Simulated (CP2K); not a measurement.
## Inner-shell spectrum of cyanoacetylene

Where do the core excitations of cyanoacetylene lie (C K and N K edges), and which settings decide that?

Calculated with CP2K 2026.2; linear-response TDDFT with core-valence separation, all-electron GAPW.

Most raw output is cut from this account.

### Step 1. The structure

Bond lengths: C1–C2 1.201 Å, C2–C3 1.544 Å, C3–N4 1.160 Å, C1–H5 1.065 Å. Angles: C1–C2–C3 180.0°, C2–C1–H5 180.0°, C2–C3–N4 180.0°.

### Step 2. Relaxing the start structure

The start structure is a rough guess, built from the bonding pattern.

The input, run.inp:

```
&GLOBAL
  PROJECT mol
  RUN_TYPE GEO_OPT
  PRINT_LEVEL LOW
  PREFERRED_DIAG_LIBRARY SCALAPACK
&END GLOBAL
&MOTION
  &GEO_OPT
    OPTIMIZER BFGS
    MAX_ITER 60
    MAX_FORCE 6.0E-4
    MAX_DR 6.0E-3
    RMS_DR 3.0E-3
  &END GEO_OPT
&END MOTION
&FORCE_EVAL
  &DFT
    BASIS_SET_FILE_NAME BASIS_MOLOPT_UZH
    POTENTIAL_FILE_NAME POTENTIAL_UZH
    CHARGE 0
    &MGRID
      CUTOFF 320
      REL_CUTOFF 40
    &END MGRID
    &SCF
      EPS_SCF 1.0E-6
      MAX_SCF 60
    &END SCF
    &XC
      &XC_FUNCTIONAL PBE
      &END XC_FUNCTIONAL
    &END XC
  &END DFT
  &SUBSYS
    &CELL
      ABC 12 12 12
      PERIODIC XYZ
    &END CELL
    &TOPOLOGY
      &CENTER_COORDINATES
      &END CENTER_COORDINATES
    &END TOPOLOGY
    &COORD
      C    -1.344800   -0.180400   -0.026100
      C    -0.154800   -0.020800   -0.003000
      C     1.375300    0.184500    0.026700
      N     2.524900    0.338800    0.049100
      H    -2.400500   -0.322100   -0.046700
    &END COORD
    &KIND C
      BASIS_SET TZV2P-MOLOPT-PBE-GTH-q4
      POTENTIAL GTH-PBE-q4
    &END KIND
    &KIND N
      BASIS_SET TZV2P-MOLOPT-PBE-GTH-q5
      POTENTIAL GTH-PBE-q5
    &END KIND
    &KIND H
      BASIS_SET TZV2P-MOLOPT-PBE-GTH-q1
      POTENTIAL GTH-PBE-q1
    &END KIND
  &END SUBSYS
&END FORCE_EVAL
```

Launch:

```bash
$ OMP_NUM_THREADS=2 cp2k.psmp -i run.inp -o run.out
```

It took 95 s on 2 threads of Arm Neoverse V2, shared host; peak memory 0.97 GiB.

The optimisation converged. Bond lengths (Å): C1–C2 1.215, C2–C3 1.368, C3–N4 1.172, C–H 1.071.

### Step 3. C K edge, PBEh(45%), aug-cc-pVTZ

One atom of each bonding pattern is excited: C1 (bonded to C and H), C2 (bonded to 2 C) and C3 (bonded to C and N).

The input, run.inp:

```
&GLOBAL
  PROJECT mol
  RUN_TYPE ENERGY
  PRINT_LEVEL LOW
  PREFERRED_DIAG_LIBRARY SCALAPACK
&END GLOBAL
&FORCE_EVAL
  &DFT
    BASIS_SET_FILE_NAME EMSL_BASIS_SETS
    POTENTIAL_FILE_NAME POTENTIAL
    AUTO_BASIS RI_XAS MEDIUM
    CHARGE 0
    &MGRID
      CUTOFF 300
      REL_CUTOFF 50
      NGRIDS 5
    &END MGRID
    &QS
      METHOD GAPW
    &END QS
    &POISSON
      PERIODIC NONE
      PSOLVER WAVELET
    &END POISSON
    &SCF
      SCF_GUESS ATOMIC
      EPS_SCF 1.0E-07
      MAX_SCF 60
    &END SCF
    &XC
      &XC_FUNCTIONAL
        &HYB_GGA_XC_PBEH
          _BETA 0.45
        &END HYB_GGA_XC_PBEH
      &END XC_FUNCTIONAL
      &HF
        FRACTION 0.45
        &MEMORY
          MAX_MEMORY 3600
        &END MEMORY
      &END HF
    &END XC
    &XAS_TDP
      &DONOR_STATES
        DEFINE_EXCITED BY_INDEX
        ATOM_LIST 1 2 3
        STATE_TYPES 1s 1s 1s
        N_SEARCH 4
        LOCALIZE
      &END DONOR_STATES
      TAMM_DANCOFF T
      N_EXCITED 30
      GRID C 150 200
      &KERNEL
        RI_REGION 3
        &XC_FUNCTIONAL
          &HYB_GGA_XC_PBEH
            _BETA 0.45
          &END HYB_GGA_XC_PBEH
        &END XC_FUNCTIONAL
        &EXACT_EXCHANGE
          FRACTION 0.45
        &END EXACT_EXCHANGE
      &END KERNEL
    &END XAS_TDP
    &LOCALIZE
    &END LOCALIZE
  &END DFT
  &SUBSYS
    &CELL
      ABC 13 13 13
      PERIODIC NONE
    &END CELL
    &TOPOLOGY
      &CENTER_COORDINATES
      &END CENTER_COORDINATES
    &END TOPOLOGY
    &COORD
      C    -1.285009   -0.170604   -0.026013
      C    -0.080083   -0.013623   -0.001026
      C     1.275749    0.167381    0.026289
      N     2.436398    0.325073    0.047373
      H    -2.347055   -0.308227   -0.046623
    &END COORD
    &KIND C
      BASIS_SET aug-cc-pVTZ
      POTENTIAL ALL
    &END KIND
    &KIND N
      BASIS_SET aug-cc-pVTZ
      POTENTIAL ALL
    &END KIND
    &KIND H
      BASIS_SET aug-cc-pVTZ
      POTENTIAL ALL
    &END KIND
  &END SUBSYS
&END FORCE_EVAL
```

Elapsed: 65 s, on 2 threads; peak memory 2.5 GiB; 2 min of CPU time.

207 basis functions. The leading line of an atom is its first one with 35 % of the strongest within 2.5 eV of its lowest line over the strength cut. The first lines with a strength over 0.0015, states within 0.01 eV together:

```tsv
atom	energy (eV)	states	strength, one atom
C1 (bonded to C and H)	281.00	2	0.1035
	284.99	1	0.0096
	285.77	1	0.0030
	286.57	2	0.0108
	288.86	2	0.0096
	289.40	2	0.0017
	289.45	1	0.0137
C2 (bonded to 2 C)	281.49	2	0.0683
	286.50	2	0.0395
	287.24	1	0.0139
	287.58	2	0.0158
	288.37	2	0.0164
	288.55	1	0.0087
	289.54	1	0.0026
C3 (bonded to C and N)	281.65	2	0.0750
	286.74	1	0.0026
	286.92	2	0.0631
	287.34	2	0.0017
	287.73	1	0.0024
	288.26	1	0.0084
	288.90	2	0.0084
```

On this uncorrected scale the thresholds (GW2X ionisation energy less its shift, from the run below) lie at C1 287.6, C2 287.7 and C3 287.9 eV; lines above them are discretised continuum.

Broadened with Gaussians of full width 0.5 eV, alike atoms added (oscillator strength per eV; rows of zeros left out):

```tsv
E (eV)	sum	C1	C2	C3
280.50	0.012	0.012	0.000	0.000
280.75	0.097	0.096	0.000	0.000
281.00	0.204	0.195	0.009	0.001
281.25	0.188	0.098	0.067	0.024
281.50	0.250	0.012	0.128	0.109
281.75	0.188	0.000	0.062	0.126
282.00	0.044	0.000	0.007	0.036
282.25	0.003	0.000	0.000	0.003
284.50	0.001	0.001	0.000	0.000
284.75	0.010	0.010	0.000	0.000
285.00	0.018	0.018	0.000	0.000
285.25	0.009	0.009	0.000	0.000
285.50	0.004	0.003	0.000	0.000
285.75	0.006	0.006	0.000	0.000
286.00	0.008	0.004	0.005	0.000
286.25	0.045	0.007	0.037	0.001
286.50	0.113	0.019	0.074	0.020
286.75	0.146	0.014	0.040	0.092
287.00	0.135	0.003	0.019	0.113
287.25	0.075	0.002	0.035	0.038
287.50	0.049	0.002	0.040	0.008
287.75	0.030	0.001	0.024	0.006
288.00	0.022	0.000	0.012	0.010
288.25	0.050	0.001	0.033	0.016
288.50	0.059	0.006	0.042	0.011
288.75	0.050	0.018	0.018	0.014
289.00	0.037	0.019	0.003	0.015
289.25	0.030	0.023	0.003	0.004
289.50	0.034	0.028	0.005	0.000
289.75	0.014	0.010	0.003	0.000
290.00	0.004	0.002	0.001	0.001
290.25	0.009	0.002	0.003	0.004
290.50	0.011	0.003	0.003	0.005
290.75	0.017	0.009	0.001	0.006
291.00	0.039	0.033	0.003	0.003
291.25	0.038	0.032	0.005	0.001
291.50	0.013	0.010	0.003	0.001
291.75	0.014	0.012	0.002	0.000
292.00	0.044	0.034	0.010	0.000
292.25	0.058	0.038	0.020	0.000
292.50	0.034	0.020	0.013	0.000
292.75	0.015	0.004	0.009	0.002
293.00	0.022	0.000	0.005	0.017
293.25	0.045	0.000	0.002	0.043
293.50	0.032	0.001	0.004	0.027
```

### Step 4. GW2X correction, C K edge

Changed: GW2X switched on. The orbitals of the earlier run with this functional and basis are copied in, so most of the SCF is skipped.

Changes to run.inp since step 3:

```diff
@@ -25,3 +25,3 @@
     &SCF
-      SCF_GUESS ATOMIC
+      SCF_GUESS RESTART
       EPS_SCF 1.0E-07
@@ -64,2 +64,4 @@
       &END KERNEL
+      &GW2X
+      &END GW2X
     &END XAS_TDP
```

The job ended after 34 s (2 threads; peak memory 2.8 GiB; 61 s of CPU time).

The closing ENERGY line (-168.592 Ha) differs from the SCF total energy (-169.422 Ha); it is printed after the GW2X step and isn't used here.

Against PBEh(45%) in aug-cc-pVTZ, the leading lines move by +4.02 eV (C1, to 285.02), +4.43 eV (C2, to 285.92) and +5.02 eV (C3, to 286.67).

```tsv
atom	GW2X shift (eV)	core ionisation energy (eV)	leading line (eV)	term value (eV)
C1	4.02	291.67	285.02	6.65
C2	4.43	292.09	285.92	6.17
C3	5.01	292.91	286.67	6.24
```

### Step 5. N K edge, PBEh(45%), aug-cc-pVTZ

One atom of each bonding pattern is excited: N4 (bonded to C).

Changes to run.inp since step 4:

```diff
@@ -45,4 +45,4 @@
         DEFINE_EXCITED BY_INDEX
-        ATOM_LIST 1 2 3
-        STATE_TYPES 1s 1s 1s
+        ATOM_LIST 4
+        STATE_TYPES 1s
         N_SEARCH 4
@@ -52,3 +52,3 @@
       N_EXCITED 30
-      GRID C 150 200
+      GRID N 150 200
       &KERNEL
@@ -64,4 +64,2 @@
       &END KERNEL
-      &GW2X
-      &END GW2X
     &END XAS_TDP
```

Wall time 21 s (2 threads); peak memory 2.4 GiB.

207 basis functions. The leading line of an atom is its first one with 35 % of the strongest within 2.5 eV of its lowest line over the strength cut. The first lines with a strength over 0.0015, states within 0.01 eV together:

```tsv
atom	energy (eV)	states	strength, one atom
N4 (bonded to C)	394.56	2	0.1060
	400.82	2	0.0054
	401.11	1	0.0025
	402.11	1	0.0067
	402.54	2	0.0166
	402.66	1	0.0057
	404.32	1	0.0023
```

On this uncorrected scale the thresholds (GW2X ionisation energy less its shift, from the run below) lie at N4 401.3 eV; lines above them are discretised continuum.

Broadened with Gaussians of full width 0.5 eV, alike atoms added (oscillator strength per eV; rows of zeros left out):

```tsv
E (eV)	sum
394.00	0.006
394.25	0.067
394.50	0.190
394.75	0.136
395.00	0.025
395.25	0.001
400.50	0.003
400.75	0.011
401.00	0.011
401.25	0.007
401.50	0.003
401.75	0.004
402.00	0.012
402.25	0.024
402.50	0.041
402.75	0.029
403.00	0.006
403.75	0.001
404.00	0.004
404.25	0.014
404.50	0.018
404.75	0.018
405.00	0.012
405.25	0.008
405.50	0.013
405.75	0.008
406.00	0.001
406.75	0.003
407.00	0.011
```

### Step 6. GW2X correction, N K edge

Changed: GW2X switched on. The orbitals of the earlier run with this functional and basis are copied in, so most of the SCF is skipped.

Changes to run.inp since step 5:

```diff
@@ -64,2 +64,4 @@
       &END KERNEL
+      &GW2X
+      &END GW2X
     &END XAS_TDP
```

Wall time 23 s (2 threads); peak memory 2.6 GiB; 40 s of CPU time.

The closing ENERGY line (-168.592 Ha) differs from the SCF total energy (-169.422 Ha); it is printed after the GW2X step and isn't used here.

Against PBEh(45%) in aug-cc-pVTZ, the leading line moves by +3.25 eV, to 397.81 eV.

```tsv
atom	GW2X shift (eV)	core ionisation energy (eV)	leading line (eV)	term value (eV)
N4	3.24	404.49	397.81	6.68
```

### Step 7. Another basis, N K edge

Changed: basis from aug-cc-pVTZ to pc-2.

Changes to run.inp since step 5:

```diff
@@ -25,3 +25,3 @@
     &SCF
-      SCF_GUESS RESTART
+      SCF_GUESS ATOMIC
       EPS_SCF 1.0E-07
@@ -85,3 +85,3 @@
     &KIND C
-      BASIS_SET aug-cc-pVTZ
+      BASIS_SET pc-2
       POTENTIAL ALL
@@ -89,3 +89,3 @@
     &KIND N
-      BASIS_SET aug-cc-pVTZ
+      BASIS_SET pc-2
       POTENTIAL ALL
@@ -93,3 +93,3 @@
     &KIND H
-      BASIS_SET aug-cc-pVTZ
+      BASIS_SET pc-2
       POTENTIAL ALL
```

It took 31 s on 2 threads; peak memory 1.4 GiB; 52 s of CPU time.

Against PBEh(45%) in aug-cc-pVTZ, the leading lines stay where they were. The next line of N4 over the strength cut lies 6.09 eV higher, against 6.26.

```tsv
atom	energy (eV)	states	strength, one atom
N4 (bonded to C)	394.56	2	0.1073
	400.65	1	0.0016
	401.84	2	0.0171
	403.00	1	0.0027
```

### Step 8. Another basis, C K edge

Changed: basis from aug-cc-pVTZ to 6-311G**.

Changes to run.inp since step 3:

```diff
@@ -85,3 +85,3 @@
     &KIND C
-      BASIS_SET aug-cc-pVTZ
+      BASIS_SET 6-311G**
       POTENTIAL ALL
@@ -89,3 +89,3 @@
     &KIND N
-      BASIS_SET aug-cc-pVTZ
+      BASIS_SET 6-311G**
       POTENTIAL ALL
@@ -93,3 +93,3 @@
     &KIND H
-      BASIS_SET aug-cc-pVTZ
+      BASIS_SET 6-311G**
       POTENTIAL ALL
```

Wall time 26 s (2 threads); peak memory 1.2 GiB; 43 s of CPU time.

Against PBEh(45%) in aug-cc-pVTZ, the leading lines move by +0.21 eV (C1, to 281.21), +0.05 eV (C2, to 281.54) and +0.13 eV (C3, to 281.78). The next line of C1 over the strength cut lies 4.31 eV higher, against 3.99.

```tsv
atom	energy (eV)	states	strength, one atom
C1 (bonded to C and H)	281.21	2	0.1040
	285.52	1	0.0141
	289.08	2	0.0055
	290.01	1	0.0180
C2 (bonded to 2 C)	281.54	2	0.0681
	287.26	2	0.0723
	288.06	1	0.0246
	290.26	1	0.0074
C3 (bonded to C and N)	281.78	2	0.0740
	287.44	2	0.0714
	287.54	1	0.0097
	290.99	1	0.0159
```

### Step 9. The C K edge level by level

```tsv
level	exact exchange (%)	C1 (eV)	C2 (eV)	C3 (eV)
PBEh(45%)	45	281.00	281.49	281.65
PBEh(45%) + GW2X	45	285.02	285.92	286.67
```

Leading lines.

### Step 10. The N K edge level by level

```tsv
level	exact exchange (%)	N4 (eV)
PBEh(45%)	45	394.56
PBEh(45%) + GW2X	45	397.81
```

Leading lines.

### Step 11. Outcome

```
C 1s ionisation energy, PBEh(45%) + GW2X  : C1 291.67, C2 292.09 and C3 292.91 eV
N 1s ionisation energy, PBEh(45%) + GW2X  : N4 404.49 eV
C K edge, leading lines, PBEh(45%) + GW2X : C1 285.02 eV, C2 285.92 eV and C3 286.67 eV
N K edge, leading lines, PBEh(45%) + GW2X : N4 397.81 eV
```

What this shows: At PBEh(45%) + GW2X the leading lines run from C1 (bonded to C and H) to C3 (bonded to C and N) over 1.65 eV. Not shown: BHandHLYP at the N K edge, which gave a spurious low root or one that runs against the share of exact exchange. Lines are vertical, at one geometry, with no vibrational structure. GW2X ionisation energies and lines can be off by 1 to 2 eV either way, and a good line position may hide errors that cancel. These values hold no scalar relativity, about 0.1 eV for C 1s. Rydberg lines, and the discretised continuum above threshold, depend on the basis and the box.

[Logs are printed without paths, hosts, clocks, repeated set-up lines and the standing remarks that a program may print on its own settings, such as how far it seeks lower states.]

[Hosts, paths, dates, database ids (printed as entryN), source tags and the programs' standing remarks are cut or masked in the printed files.]
